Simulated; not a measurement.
Records of electronic-structure calculations. Some values are withheld and marked by numbers in brackets.

```
! title: (KCl)2(PbTe)2 [001] superlattice, started as rocksalt type: phonons and vibrational spectra
! method: DFT LDA, scalar-relativistic, plane waves, PAW
! program: unnamed code
! settings of one run: cutoff 420 eV, 8×8×2 k-mesh, fixed occupations
! cost: 3 runs, 25 min in all on 8 threads of Intel Xeon Platinum 8375C at 2.90GHz (Ice Lake), shared host (the runs of this entry)
! notes: The structure was built from a prototype and need not be the compound’s stable phase. The program’s warnings: field response mesh resolution. With the field response the log warns that the k mesh is coarse for the force constants too, so the frequencies may not be converged. Spin-orbit coupling is left out, which can matter for the heavy elements here. The starting cell was built on a prototype and not taken from a measurement, so the phase need not exist. These are harmonic frequencies at zero temperature: anharmonic shifts, linewidths and thermal expansion are left out.
! space group after relaxation (within 0.01 Å): P4/nmm
! volume per atom: 31.5 Å³
! gap on the k-mesh: 1.39 eV
! highest optical mode at the zone centre (no LO-TO term): [2]
! top of the zone-centre spectrum with the field: [1]
! lowest optical zone-centre mode: 23.1 cm⁻¹
! mean high-frequency dielectric constant: 13.5
! mean static dielectric constant: 53.2
! largest Born charge (third of the trace): 4.68 e
! imaginary modes at Γ (the only wavevector solved): none
CELL_PARAMETERS angstrom
3.15622 3.15622 0.00000
-3.15622 3.15622 0.00000
0.00000 0.00000 12.63035
ATOMIC_POSITIONS crystal
Cl 0.50000 0.50000 0.00081
Cl 0.00000 0.00000 0.24919
K 0.00000 0.00000 0.01047
K 0.50000 0.50000 0.23953
Pb 0.00000 0.00000 0.50390
Pb 0.50000 0.50000 0.74610
Te 0.50000 0.50000 0.50393
Te 0.00000 0.00000 0.74607
```

**Question.** What are the withheld values?

[1] top of the zone-centre spectrum with the field ((KCl)2(PbTe)2 [001] superlattice, started as rocksalt type): 205 cm⁻¹. With the macroscopic field of the longitudinal modes the top of the zone-centre spectrum lies at 205 cm⁻¹, against 157 cm⁻¹ without it.
[2] highest optical mode at the zone centre (no LO-TO term) ((KCl)2(PbTe)2 [001] superlattice, started as rocksalt type): 157 cm⁻¹. Without the field, the optical modes at Γ span 23 to 157 cm⁻¹.

[Logs are printed without paths, hosts, clocks, repeated set-up lines and the standing remarks that a program may print on its own settings, such as how far it seeks lower states.]

[Hosts, paths, dates, database ids (printed as entryN), source tags and the programs' standing remarks are cut or masked in the printed files.]
